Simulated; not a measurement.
# Simulated STM of Mo2CO2 MXene, 2 layers, AA, part 2 of 2

Wanted: filled- and empty-state images of Mo2CO2 MXene, 2 layers, AA.

Plane-wave DFT, LDA, built-in PAW (the session's first sound run).

So far. Step 2 (Relaxation): The lattice constant a goes from 3.025 to 3.052 Å.

## Step 3: Images and spectra (continued)

Band density in the ca plane at fractional y = 0.333, with atoms of Mo and O within 0.2 Å of it.

Ten steps, logarithmic in the rise over the least value, from '0' (0.00 Å⁻³) to '9' (0.25 Å⁻³), each cell a mean:
```
57876545544443211246886545543443210000000000
78888643247886312468888754336887420000000000
88899753259997422479889864238999521000000000
78887644347775312467888754336776420000000000
46875455543333211245786545554333210000000000
34555456764211112223555445675321100000000000
23444446775311112222344445786421000000000000
34665456764211112224565545675321100000000000
```
Columns run along c (16.0 Å, from fractional 0.31 to 0.88 of the cell), rows up along a (3.1 Å). Atoms in or near the plane, at fractional coordinates: Mo at (0.34, 0.67), O at (0.46, 0.67), Mo at (0.58, 0.67), O at (0.70, 0.67).

Band density in the ca plane at fractional y = 0.333, with atoms of Mo and O within 0.2 Å of it.

Ten steps, logarithmic in the rise over the least value, from '0' (0.00 Å⁻³) to '9' (0.33 Å⁻³), each cell a mean:
```
57876555544543211346886555544454210000000000
78888643347886312468888754336887420000000000
88899743259997422478889853237998521000000000
78887644347875312467888654336887420000000000
46875555544443211345786555554443210000000000
34555556764321112233555555675321100000000000
23445545775311112322344555686421000000000000
34665556764321112234565555665321100000000000
```
Columns run along c (16.0 Å, from fractional 0.31 to 0.88 of the cell), rows up along a (3.1 Å). Atoms in or near the plane, at fractional coordinates: Mo at (0.34, 0.67), O at (0.46, 0.67), Mo at (0.58, 0.67), O at (0.70, 0.67).

Band density in the ca plane at fractional y = 0.333, with atoms of Mo and O within 0.2 Å of it.

Ten steps, logarithmic in the rise over the least value, from '0' (0.00 Å⁻³) to '9' (0.85 Å⁻³), each cell a mean:
```
00000000000000001235675544433443211234676544
00000000000000001356777643236887421256777653
00000000000000001367778743148998421357778753
00000000000000001356777643236786311246777654
00000000000000011235665444433443211234665444
00000000000000012223444444554321112222344444
00000000000000012222234444565310012222233443
00000000000000012223454444554221111223444444
```
Columns run along c (16.0 Å, from fractional 0.08 to 0.65 of the cell), rows up along a (3.1 Å). Atoms in or near the plane, at fractional coordinates: Mo at (0.34, 0.67), O at (0.46, 0.67), Mo at (0.58, 0.67).

By hand: a state at energy E under a flat barrier decays with κ = 0.512 √(barrier in eV) Å⁻¹. For the window at +1 V the mean barrier is 6.47 − (+0.50) = 5.97 eV, so κ = 1.25 Å⁻¹ for states at the zone centre; the fit gives 1.35 Å⁻¹. It is larger, as for states with momentum along the surface, which decay faster.

Over the biases and setpoints the corrugation runs from 0.061 to 0.18 Å.

## Step 4: A changed input

A run with a changed input: it repeats the earlier run that gave the images with kpoints.mp_grid.grid from [24, 24, 1] to [6, 6, 1]; its output block differs too.

Input file input.yaml:

```yaml
crystal:
  lattice:
    - [3.0523739673, 0.0, 0.0]
    - [-1.5261869837, 2.6434333975, 0.0]
    - [0.0, 0.0, 28.0844299744]
  atoms:
    - { symbol: O, position: [0.3333333333, 0.6666666667, 0.3026588045] }
    - { symbol: Mo, position: [0.6666666667, 0.3333333333, 0.3413368669] }
    - { symbol: C, position: [0.0, 0.0, 0.3808075024] }
    - { symbol: Mo, position: [0.3333333333, 0.6666666667, 0.4202563922] }
    - { symbol: O, position: [0.6666666667, 0.3333333333, 0.458850842] }
    - { symbol: O, position: [0.3333333333, 0.6666666667, 0.541149158] }
    - { symbol: Mo, position: [0.6666666667, 0.3333333333, 0.5797436078] }
    - { symbol: C, position: [0.0, 0.0, 0.6191924976] }
    - { symbol: Mo, position: [0.3333333333, 0.6666666667, 0.6586631331] }
    - { symbol: O, position: [0.6666666667, 0.3333333333, 0.6973411955] }
kpoints:
  mp_grid: { grid: [6, 6, 1] }
hamiltonian:
  xc: lda
scf:
  occupations: { method: fermi_dirac, width: 0.05 }
  convergence: { dr2_threshold: 1.0e-09 }
  n_extra_bands: 18
efield:
  axis: 3
  dipole_correction: true
  ramp_position: 0.97
  ramp_width: 0.06
output:
  band_densities: [{ e_range: [-1.5, 0] }, { e_range: [0, 1.5] }]
  write_potential: true
  write_density: true
  volumetric_format: npy
```

On the command line:

```sh
> dft run input.yaml --threads 2 --pin off --max-ram 3072MiB --backend cpu --events-out ev --progress --plain --runs-dir out
```

Run time: 7.1 s. Hardware: 2 threads of Arm Neoverse V1, shared host; peak memory 0.49 GiB; 14 s of CPU time.

```
                                      quantity  this run  earlier run  difference
                work function, upper face (eV)     6.579        6.470        0.11
                decay constant at -1.5 V (Å⁻¹)     1.475        1.466      0.0089
corrugation at -1.5 V, setpoint from 3.5 Å (Å)    0.1770       0.1523       0.025
                decay constant at +1.5 V (Å⁻¹)     1.360        1.369     -0.0093
corrugation at +1.5 V, setpoint from 3.5 Å (Å)   0.09557       0.1199      -0.024
```

What moves beyond 0.01 in its unit (for the dipole 0.5 % and 5e-5 e·Å, for corrugations under 0.1 Å a tenth of their size): work function, upper face (+0.108 eV), corrugation at -1.5 V, setpoint from 3.5 Å (+0.0247 Å) and corrugation at +1.5 V, setpoint from 3.5 Å (-0.0243 Å).

The change shows in the results, which are not taken further.

## Step 5: Results

```yaml
work_function: 6.47 eV
filled_states_sample_bias_minus_1_v_setpoint_the_mean_density_at_3p5_a: corrugation 0.16 Å, highest over O
filled_states_sample_bias_minus_1p5_v_setpoint_the_mean_density_at_3p5_a: corrugation 0.15 Å, highest over O
filled_states_sample_bias_minus_2p5_v_setpoint_the_mean_density_at_3p5_a: corrugation 0.18 Å, highest over O
empty_states_sample_bias_plus_1_v_setpoint_the_mean_density_at_3p5_a: corrugation 0.12 Å, highest over O
empty_states_sample_bias_plus_1p5_v_setpoint_the_mean_density_at_3p5_a: corrugation 0.12 Å, highest over O
empty_states_sample_bias_plus_2p5_v_setpoint_the_mean_density_at_3p5_a: corrugation 0.061 Å, highest over O
```

In words: The bright spots lie over O in the filled states and over O in the empty states, with corrugations from 0.061 to 0.18 Å. Between 3 and 5 Å the density falls as exp(−2κz) with κ from 1.21 to 1.51 Å⁻¹, so the current drops by a factor of 11 to 21 per ångström. The Tersoff-Hamann model takes an s-wave tip and leaves out forces between tip and sample. The main runs have no spin polarisation; a magnetic state could lie lower and would change these results. Spin-orbit coupling is left out, which matters for the bands of elements this heavy. The MXene's terminations sit over the metal atoms of its far layer; the site over carbon or nitrogen, which some compounds prefer, was not run.

[Logs are printed without paths, hosts, clocks, repeated set-up lines and the standing remarks that a program may print on its own settings, such as how far it seeks lower states.]

[Hosts, paths, dates, database ids (printed as entryN), source tags and the programs' standing remarks are cut or masked in the printed files.]
